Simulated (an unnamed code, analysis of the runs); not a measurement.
# Scatterers in a linear C chain, part 3 of 6

Aim: how strongly do single defects scatter electrons in this chain?

unnamed code; DFT PBE, plane waves, PAW; relaxation of a chain's period (the session's first sound run).

So far. Step 3 (The wire at its relaxed period): At the computed energy nearest the Fermi level there are 2 channels a spin, and the thermal average gives 2.00 G₀. Step 4 (Relaxing the junction, 17 atoms, defect S placed at the …): The largest force component on a free atom ends at 0.020 eV/Å, under the limit of 0.03. S ends nearest to C at 1.71 Å. 1 atom of the wire itself, hydrogen apart, moved by over 0.45 Å, up to 0.98 Å.

## (5) The open system, 17 atoms, defect S placed at the side, top site

This step: DFT PBE, plane waves, PAW; transmission of a junction in a chain (unnamed code).

The cell is now read as a scatterer between two semi-infinite leads, named by two sites one period apart. The scattering states in its self-consistent potential are matched to the leads' states at each energy. One point across is taken, as for a wire in vacuum.

File input.yaml:

```yaml
crystal:
  lattice:
    - [7.5, 0.0, 0.0]
    - [0.0, 7.5, 0.0]
    - [0.0, 0.0, 20.5202488107]
  atoms:
    - { symbol: C, position: [0.5, 0.5, 0.0] }
    - { symbol: C, position: [0.5, 0.5, 0.0625] }
    - { symbol: C, position: [0.5, 0.5, 0.125] }
    - { symbol: C, position: [0.5, 0.5, 0.1875] }
    - { symbol: C, position: [0.5, 0.5033345024, 0.2511239422] }
    - { symbol: C, position: [0.5, 0.5113211142, 0.3131330795] }
    - { symbol: C, position: [0.5, 0.5291839355, 0.3770492785] }
    - { symbol: C, position: [0.5, 0.5557748099, 0.4376690992] }
    - { symbol: C, position: [0.5, 0.6304587515, 0.5] }
    - { symbol: C, position: [0.5, 0.5557748099, 0.5623309008] }
    - { symbol: C, position: [0.5, 0.5291839355, 0.6229507215] }
    - { symbol: C, position: [0.5, 0.5113211142, 0.6868669205] }
    - { symbol: C, position: [0.5, 0.5033345024, 0.7488760578] }
    - { symbol: C, position: [0.5, 0.5, 0.8125] }
    - { symbol: C, position: [0.5, 0.5, 0.875] }
    - { symbol: C, position: [0.5, 0.5, 0.9375] }
    - { symbol: S, position: [0.5, 0.8579087746, 0.5] }
kpoints:
  mp_grid: { grid: [1, 1, 6] }
scf:
  occupations: { method: fermi_dirac, width: 0.05 }
hamiltonian:
  xc: pbe
output:
  transmission:
    e_range: [-2, 2]
    de: 0.035
    kmesh: [1, 1]
    reduced_basis: true
    leads: [[15, 0]]
  dos: { projected: true, e_range: [-4, 3] }
  write_potential: true
  write_density: true
  volumetric_format: npy
  elf: true
```

Launch:

```sh
> dft run input.yaml --threads 4 --pin off --max-ram 8192MiB --backend cpu --events-out ev --progress --plain --runs-dir out
```

Numbers of over 12 decimals in the logs are rounded to 6 here.

Output:

```text
[...]
Crystal: 17 atoms, lattice volume = 1154.264 Å³
Basis set: ecut = 420 eV, 22613 PW (Γ)
Bands: 52, of which v1, the nominal top of the filled ones, is band 35 counted from 1 (34 counted from 0)
Symmetry: 4 space group operations
[...]
k-points: 4 of 6
[...]
SCF iter   1: F=—  HF=-4900.181760 eV  |F-HF|=—  |Δ(HF+E_count)|=         —  Δρ=4.31e-3  dr2=1.38e-1  ethr=1.77e-3  ⟨swp⟩=13.2  Hψ=1457  notcnv=0  defer=16
[...]
SCF iter  10: F=-4900.176175 eV  HF=-4900.176175 eV  |F-HF|=2.77e-8  |Δ(HF+E_count)|=   2.54e-7  Δρ=1.14e-6  dr2=4.36e-8  ethr=1.43e-10  ⟨swp⟩=21.0  Hψ=1052  notcnv=0
SCF 1 converged in 10 iterations: F = -4900.176175 eV  dr2 = 4.36e-8
[...]
transmission: 26 of 156 steps passed
transmission: 52 of 156 steps passed
[...]
transmission: 156 of 156 steps passed
WARN: The output density's exchange-correlation potential varies sharply where the density is thin. Do not read a vacuum level from v_tot or v_xc, or from such a field of the output density. On a cell that repeats whose density bears no net charge and no dipole along the vacuum's axis use v_es (v_loc + v_h of the components); under efield.dipole_correction with no amplitude use v_es + v_field, which holds any externa [...]
SCF converged after 10 iterations
Free energy (F): -4900.176175 eV
[...]
Internal energy: -4900.123827 eV  (E = F + TS)
E sigma→0 (E₀):  -4900.150001 eV
Entropy (-TS):   -0.052348 eV (-3.079 meV/atom)
Fermi energy:    -3.708391 eV
[...]
--- Band table (eV) ---
  k-point 0: bands = [... 31 lower, -4.8947, -4.6954, -4.5795, -3.7002, -3.4655, -3.2604, -2.2921, -1.0506, ... 13 higher]
  k-point 1: bands = [... 31 lower, -5.0053, -4.7425, -4.4653, -3.8238, -3.5132, -3.0626, -2.2589, -1.3963, ... 13 higher]
  k-point 2: bands = [... 31 lower, -5.1668, -4.8739, -4.2927, -3.9605, -3.6206, -2.7009, -2.1933, -1.8442, ... 13 higher]
  k-point 3: bands = [... 31 lower, -5.2435, -4.9813, -4.2057, -4.0066, -3.6871, -2.3380, -2.2324, -2.1604, ... 13 higher]
--- Transmission ---
  basis      : 497 plane waves across, 26 finite elements along
  points     : 1, standing for a mesh of 1 x 1
  unconverged: the k-mesh may be too coarse, since an axis without vacuum has one point: set a kmesh with more there, and mesh_tolerance
[...]
crystal 0  : C1, at the sites [15, 0], period 1.2825 Å, over 8.98 Å; its Hamiltonian steps by up to 11.1 meV
[...]
filled         : 30.3 meV over the level at which it is neutral
    channels       : 2.000000e0 a spin
[...]
junction   : crystal 0 to crystal 0, 0.11 to 19.35 Å
    transmission   : 4.849063e-1 a spin
    error estimate : 4.080934e-5 a spin from the reduction of the transverse basis, at the most 1.154508e-4 at -1.965000 eV
    conductance    : 6.7497e13 S/m² at 300 K (6.7568e13 on every other energy)
    error estimate : 0.1 % from the energy spacing and 0.0 % from band edges of the leads and from resonances (wavevectors taken as independent; lower de), 0.0 % from the reduction of the transverse basis, 2.9 % from the steps of its leads' Hamiltonians or their offsets (lay more layers), 3.8 % from the distance to neutral
    resistance     : 1.1186e-2 Ω µm² beyond half of each lead's own
```

Run time: 25 s. Hardware: 4 threads of Arm Neoverse V1, shared host; peak memory 1.3 GiB; 82 s of CPU time.

Numbers from this step:

```yaml
energy_at_zero_smearing: -4900.1500 eV
transmission_at_the_energy_nearest_the_fermi_level_one_spin: 0.4849
step_of_the_lead_s_hamiltonian: 11.1 meV
conductance_of_the_junction: 0.4900 G₀
```

Transmission, one spin against energy, zero at the Fermi level:

energy (eV), transmission, one spin and a bar from the least value:
```
   -2.000       0.98 ############################
   -1.895       0.96 ###########################
   -1.790       0.93 #########################
   -1.685       0.89 ########################
   -1.615       0.86 ######################
   -1.510       0.82 ####################
   -1.405       0.77 ##################
   -1.300       0.73 ################
   -1.195       0.70 ###############
   -1.090       0.71 ###############
   -0.985       0.76 #################
   -0.915       0.83 #####################
   -0.810       0.95 ###########################
   -0.705       1.01 #############################
   -0.600       0.88 #######################
   -0.495       0.66 #############
   -0.390       0.50 ####
   -0.285       0.42 #
   -0.215       0.40 
   -0.110       0.43 #
   -0.005       0.48 ####
    0.100       0.56 ########
    0.205       0.64 ############
    0.310       0.73 ################
    0.415       0.81 ###################
    0.485       0.85 ######################
    0.590       0.91 #########################
    0.695       0.96 ###########################
    0.800       0.99 ############################
    0.905       1.01 #############################
    1.010       1.02 ##############################
    1.115       1.02 ##############################
    1.185       1.02 ##############################
    1.290       1.02 ##############################
    1.395       1.01 #############################
    1.500       1.00 #############################
    1.605       0.99 ############################
    1.710       0.98 ############################
    1.815       0.97 ###########################
    1.885       0.96 ###########################
```

The open channels of the lead, one spin stays at 2 for energy from -2 to 1.99 eV.

Projected DOS an atom over height of the atomic layer and energy from the Fermi level. Layers: C C C C C C C C CS C C C C C C C (hydrogen named only where alone); broadened by a Gaussian of 0.15 eV, since few k-points sample the long cell.

Ten even steps from '0' (0.01 states/eV) to '9' (1.19 states/eV), each cell a mean:
```
4031231313132130
1000001010100000
0000000010000000
1010101020101010
0101010121010101
0505040434040505
0404040353040404
0101010171010101
0000001090100000
1010111181111010
4041231454132140
4031230434032130
1011111121111110
0111202121202111
0321403414304123
0321403414304123
1111112111211111
3113113212311311
5115215414512511
1112112111211211
0241133111331142
0473057313750374
```
Columns: height of the atomic layer (Å) from 0 to 19.2; rows upwards: energy from the Fermi level (eV) from -3.98 to 1.47.

Electrostatic potential energy in the cb plane at fractional x = 0.500, with atoms of C and S within 0.2 Å of it. With pseudopotentials it is smooth inside the atoms' cores, unlike the true potential.

Ten even steps from '0' (-72 eV) to '9' (2 eV), each cell a mean:
```
99999999999999999999976789999999999999999999
99999999999999999999744479999999999999999999
99999999999999999999645459999999999999999999
99999999999999999999744469999999999999999999
99999999999999999999865689999999999999999999
99999999999999999999875689999999999999999999
99999999999999999988730278899999999999999999
88998898888888767733520253367678888888988998
53664475356236302400464540032036326534743663
10230041013004201522688862152024003201400230
21441253136226646877899987786466325413621441
77887788788888989999999999999898888877877887
99999999999999999999999999999999999999999999
99999999999999999999999999999999999999999999
99999999999999999999999999999999999999999999
99999999999999999999999999999999999999999999
99999999999999999999999999999999999999999999
99999999999999999999999999999999999999999999
99999999999999999999999999999999999999999999
99999999999999999999999999999999999999999999
```
Columns run along c (16.0 Å, from fractional 0.11 to 0.89 of the cell; values clipped at the 3rd and 97th percentile), rows up along b (7.5 Å). Atoms in or near the plane, at fractional coordinates: C at (0.12, 0.50), C at (0.19, 0.50), C at (0.25, 0.50), C at (0.31, 0.51), C at (0.38, 0.53), C at (0.44, 0.56), C at (0.50, 0.63), C at (0.56, 0.56), C at (0.62, 0.53), C at (0.69, 0.51), C at (0.75, 0.50), C at (0.81, 0.50), C at (0.88, 0.50), S at (0.50, 0.86).

Valence density in the cb plane at fractional x = 0.500, with atoms of C and S within 0.2 Å of it. It is the smooth field of the valence electrons, not physical close to the nuclei.

Values in e/Å³, 11 rows by 16 columns, each cell a mean:
```
0.0 0.0 0.0 0.0 0.0 0.0 0.0 0.6 0.8 0.2 0.0 0.0 0.0 0.0 0.0 0.0
0.0 0.0 0.0 0.0 0.0 0.0 0.1 0.8 0.7 0.3 0.0 0.0 0.0 0.0 0.0 0.0
0.0 0.0 0.0 0.0 0.0 0.0 0.1 0.6 1.1 0.2 0.0 0.0 0.0 0.0 0.0 0.0
0.1 0.1 0.1 0.1 0.2 0.2 0.4 1.0 1.5 0.5 0.3 0.2 0.1 0.1 0.1 0.1
1.0 1.0 1.0 1.2 1.2 1.5 1.8 1.8 1.6 1.8 1.7 1.3 1.2 1.1 1.0 1.0
1.9 1.9 2.0 2.0 1.8 1.6 1.4 0.7 0.4 1.2 1.6 1.7 2.0 1.9 1.9 2.0
0.6 0.6 0.6 0.5 0.4 0.3 0.2 0.1 0.0 0.2 0.3 0.4 0.5 0.6 0.6 0.6
0.1 0.1 0.0 0.0 0.0 0.0 0.0 0.0 0.0 0.0 0.0 0.0 0.0 0.0 0.0 0.1
0.0 0.0 0.0 0.0 0.0 0.0 0.0 0.0 0.0 0.0 0.0 0.0 0.0 0.0 0.0 0.0
0.0 0.0 0.0 0.0 0.0 0.0 0.0 0.0 0.0 0.0 0.0 0.0 0.0 0.0 0.0 0.0
0.0 0.0 0.0 0.0 0.0 0.0 0.0 0.1 0.1 0.0 0.0 0.0 0.0 0.0 0.0 0.0
```
Columns run along c (16.0 Å, from fractional 0.11 to 0.89 of the cell), rows up along b (7.5 Å). Atoms in or near the plane, at fractional coordinates: C at (0.12, 0.50), C at (0.19, 0.50), C at (0.25, 0.50), C at (0.31, 0.51), C at (0.38, 0.53), C at (0.44, 0.56), C at (0.50, 0.63), C at (0.56, 0.56), C at (0.62, 0.53), C at (0.69, 0.51), C at (0.75, 0.50), C at (0.81, 0.50), C at (0.88, 0.50), S at (0.50, 0.86).

ELF in the cb plane at fractional x = 0.500, with atoms of C and S within 0.2 Å of it. It is the smooth field of the valence electrons, not physical close to the nuclei.

Ten even steps from '0' (0.00) to '9' (0.92), each cell a mean:
```
00000000000000003579998999863000000000000000
00000000000000002689984799862000000000000000
00000000000000000489950499841000000000000000
00000000000000000147852587510000000000000000
00000000000000000013578763100000000000000000
22221112222212234322478742234322122222111222
55554444555545567755653565577655455554444555
77776677788678778855961696488778768877766777
75885697589459727822885893187269648857965885
41781395168128715954774684496169318714941781
63883497379558867987631367897688548736953883
77886787788767777776410146777777678877876887
66665566666554445554200024555444456666655666
33333223333321122221000001222211233333223333
11111101111100000000000000000000011111001111
00000000000000000000000000000000000000000000
00000000000000000000000000000000000000000000
00000000000000000000011100000000000000000000
00000000000000000123333333210000000000000000
00000000000000001356777776532000000000000000
```
Columns run along c (16.0 Å, from fractional 0.11 to 0.89 of the cell), rows up along b (7.5 Å). Atoms in or near the plane, at fractional coordinates: C at (0.12, 0.50), C at (0.19, 0.50), C at (0.25, 0.50), C at (0.31, 0.51), C at (0.38, 0.53), C at (0.44, 0.56), C at (0.50, 0.63), C at (0.56, 0.56), C at (0.62, 0.53), C at (0.69, 0.51), C at (0.75, 0.50), C at (0.81, 0.50), C at (0.88, 0.50), S at (0.50, 0.86).

By hand: the program gives 6.7497 × 10^13 S/m² over the cell's cross-section of 56.25 Å² = 5.625 × 10^-19 m², so one cell conducts 3.797 × 10^-5 S. Divided by G0 = 2e²/h = 7.748 × 10^-5 S this is 0.490 G0, a resistance of 26.3 kΩ.

The conductance is 0.490 G₀, with 2 channels a spin open in the lead. The lead's Hamiltonian steps by 11.1 meV, which the program lets pass, though it counts in the error estimate.

## (6) Conductance and thermopower from T(E), 17 atoms

This step: Landauer integrals over the computed T(E), interpolated linearly between its energies (analysis of the runs above).

Conductance and thermopower are moments of T(E) over the thermal window; sliding the window along E stands for a gate that leaves T(E) rigid.

This step gave:

| Item | Value |
| --- | --- |
| conductance at 300 K, interpolated from T(E) | 0.4902 G₀ |
| thermopower at 300 K | -9.611 μV/K |
| Lorenz number over L0 | 1.008 |

T(E) held rigid; rough near sharp steps of T(E). Table of conductance at 300 K by shift of the leads' level:

```csv
shift of the leads' level (eV),conductance at 300 K (G₀)
-1.65,0.876
-1.55,0.834
-1.45,0.790
-1.40,0.769
-1.30,0.731
-1.20,0.708
-1.10,0.712
-1.05,0.729
-0.95,0.798
-0.85,0.905
-0.75,0.986
-0.65,0.945
-0.60,0.871
-0.50,0.678
-0.40,0.518
-0.30,0.431
-0.20,0.410
-0.15,0.418
-0.05,0.460
0.05,0.524
0.15,0.601
0.20,0.641
0.30,0.720
0.40,0.795
0.50,0.861
0.60,0.916
0.65,0.938
0.75,0.975
0.85,1.00
0.95,1.02
1.05,1.02
1.10,1.02
1.20,1.02
1.30,1.02
1.40,1.01
1.45,1.00
1.55,0.992
1.65,0.982
```

T(E) held rigid; rough near sharp steps of T(E). Thermopower at 300 K against shift of the leads' level:

```
shift of the leads' level (eV)  thermopower at 300 K (μV/K)
                          -1.6                         3.57
                          -1.4                         3.96
                          -1.2                         1.16
                          -1.0                        -6.71
                          -0.8                        -6.23
                          -0.6                         14.2
                          -0.4                         17.6
                          -0.2                       -0.822
                           0.0                        -9.61
                           0.2                        -9.16
                           0.4                        -6.51
                           0.6                        -3.89
                           0.8                        -1.86
                           1.0                       -0.497
                           1.2                        0.298
                           1.4                        0.671
                           1.6                        0.764
```

The two levels move by half the bias each and T(E) is held rigid. Current from the zero-bias T(E) against bias:

```csv
bias (V),current from the zero-bias T(E) (μA)
0.000,0
0.100,3.80
0.200,7.64
0.300,11.5
0.400,15.5
0.500,19.7
0.600,24.0
0.700,28.6
0.800,33.6
0.900,38.8
1.000,44.6
1.100,50.8
1.200,57.5
1.300,64.6
1.400,72.0
1.500,79.6
1.600,87.2
1.700,94.6
1.800,102
1.900,109
2.000,116
```

By hand, Mott's formula: S = −(π²k²T/3e) d ln T/dE, and π²k²T/3e = 7.33 μV/K × eV at 300 K. The computed T is 0.444 at -0.075 eV and 0.534 at +0.065 eV, so d ln T/dE ≈ 1.32 per eV and S ≈ -9.67 μV/K, against -9.61 from the integrals.

The thermopower is -9.61 μV/K. The Lorenz ratio is 1.01, where the Wiedemann-Franz law gives 1. Moving the level by up to 0.1 eV either way gives -10.0 to -7.0 μV/K.

[end of part 3 of 6]

[Logs are printed without paths, hosts, clocks, repeated set-up lines and the standing remarks that a program may print on its own settings, such as how far it seeks lower states.]

[Hosts, paths, dates, database ids (printed as entryN), source tags and the programs' standing remarks are cut or masked in the printed files.]
